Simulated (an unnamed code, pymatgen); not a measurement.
# What cell gives these lines?

The list is the powder pattern of one crystalline phase, taken with Ag Kα (mean) X-rays, λ = 0.560885 Å. Its formula is InAgSeO.

Simulated with pymatgen: kinematic powder X-ray diffraction, neutral independent atoms without anomalous dispersion, Lorentz-polarisation factor of an unpolarised beam without monochromator; no thermal factor. Listed are lines of intensity 2 or more between 2° and 17°.

```csv
2θ (°),I
7.935,6.8
10.028,100.0
10.479,8.5
10.579,4.7
11.936,6.1
12.145,15.4
12.449,2.0
13.424,10.3
14.620,19.9
15.909,29.1
15.975,4.9
16.155,14.5
16.471,5.1
```

**Task.** Index the lines, give the cell and say what the absences tell of the space group.

The lines index on orthorhombic axes, where 1/d² = h²/a² + k²/b² + l²/c². Least squares over the listed lines gives 1/a² = 0.034363, 1/b² = 0.026511 and 1/c² = 0.009061 Å⁻².

| 2θ (°) | 1/d² obs | hkl | 1/d² calc |
| --- | --- | --- | --- |
| 7.935 | 0.06087 | 110 | 0.06087 |
| 10.028 | 0.09712 | 112 | 0.09712 |
| 10.479 | 0.10603 | 020 | 0.10604 |
| 10.579 | 0.10806 | 013 | 0.10806 |
| 11.936 | 0.13745 | 200 | 0.13745 |
| 12.145 | 0.14229 | 022 | 0.14229 |
| 12.449 | 0.14947 | 121 | 0.14947 |
| 13.424 | 0.17369 | 202 | 0.17370 |
| 14.620 | 0.20585 | 114 | 0.20585 |
| 15.909 | 0.24350 | 220 | 0.24350 |
| 15.975 | 0.24551 | 213 | 0.24551 |
| 16.155 | 0.25104 | 024 | 0.25102 |
| 16.471 | 0.26089 | 105 | 0.26089 |

Cell: a = 5.3945 Å, b = 6.1417 Å, c = 10.5053 Å; volume 348.1 Å³. The axes may be named in another order, which changes the symbols below.

All indices obey h+k+l=2n, so the lattice is body-centred (I). The space group sets no further condition on zones or rows. Absences alone leave I222, I2_12_12_1, I2mm, Im2m, Imm2 and Immm; intensities must choose among them.

In the model, 4 formula units of InAgSeO fill the cell, 21.8 Å³ a site, density 6.06 g/cm³.

The pattern was computed from this structure, InAgSeO, I2_12_12_1 (no. 24):

```
site  atom       x       y       z
  4c    In       0     3/4  0.6106
  4c    Ag     1/2     1/4  0.5722
  4a    Se  0.2788       0     3/4
  4b     O     3/4  0.0677       0
```

A made-up structure: cell and coordinates come from a PBE relaxation of a made-up starting structure.

Run times and hardware (InAgSeO), all on 4 threads of Arm Neoverse V1, shared host:

| program | run | level | atoms | k-mesh | cutoff | wall time |
| --- | --- | --- | --- | --- | --- | --- |
| pymatgen | X-ray powder pattern | – | – | – | – | 1.5 s |
| unnamed code | cell relaxation | PBE | 8 | 7×7×7 | 420 eV | 4.1 min |

[Logs are printed without paths, hosts, clocks, repeated set-up lines and the standing remarks that a program may print on its own settings, such as how far it seeks lower states.]

[A formula made up here can match a known compound.]
